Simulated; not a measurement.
Computed results, one entry a study.

```
Stack of 1T-SnSSe under TiGe2As4, upper layer turned by 180° in a perpendicular 
1.0
     3.73610    0.00000    0.00000
    -1.86805    3.23556    0.00000
     0.00000    0.00000   34.79675
Se Sn S As Ge Ti
1 1 1 4 2 1
Direct
  0.66667 0.33333 0.25864
  0.00000 0.00000 0.30529
  0.33333 0.66667 0.34753
  0.33333 0.66667 0.45248
  0.00000 0.00000 0.55555
  0.00000 0.00000 0.63831
  0.33333 0.66667 0.74136
  0.00000 0.00000 0.48565
  0.00000 0.00000 0.70812
  0.33333 0.66667 0.59688
# method: plane-wave DFT, PBE-D3(BJ), built-in PAW (and 4 further levels or steps)
# program: unnamed code
# settings of one run: cutoff 420 eV, 12×12×1 k-mesh, smearing width 0.02585 eV, 2 layers, stack of 1T-SnSSe under TiGe2As4, upper layer turned by 180°, PAW set soft 2
# cost: 13 runs, 38 min in all on 4 threads of Arm Neoverse V1, shared host (the runs of this entry)
# notes: The program’s warnings: xc potential rough in thin density. There is no gap over 0.03 eV, with or without the field. The main runs have no spin polarisation; a magnetic state could lie lower and would change these results. The field series itself is without spin-orbit coupling. The outer anions sit over the metal atoms, one of several polytypes of such layers and not the lowest for every compound.
# gap without field: none
# work function, upper face: 5.08 eV
# equivalent conductor thickness, atoms held: 18.8 Å
# equivalent conductor thickness, atoms relaxed: 18.8 Å
# largest split over 2k that stays linear in k at 0 V/Å: 0.215 eV Å
# largest split over 2k that stays linear in k at -0.2 V/Å: 0.237 eV Å
```

[Logs are printed without paths, hosts, clocks, repeated set-up lines and the standing remarks that a program may print on its own settings, such as how far it seeks lower states.]

[Hosts, paths, dates, database ids (printed as entryN), source tags and the programs' standing remarks are cut or masked in the printed files.]

[Maps of the electrostatic potential energy from the program leave out the sawtooth potential of an applied field or a dipole correction, so their vacuum need not be flat; planar profiles and work functions include it.]
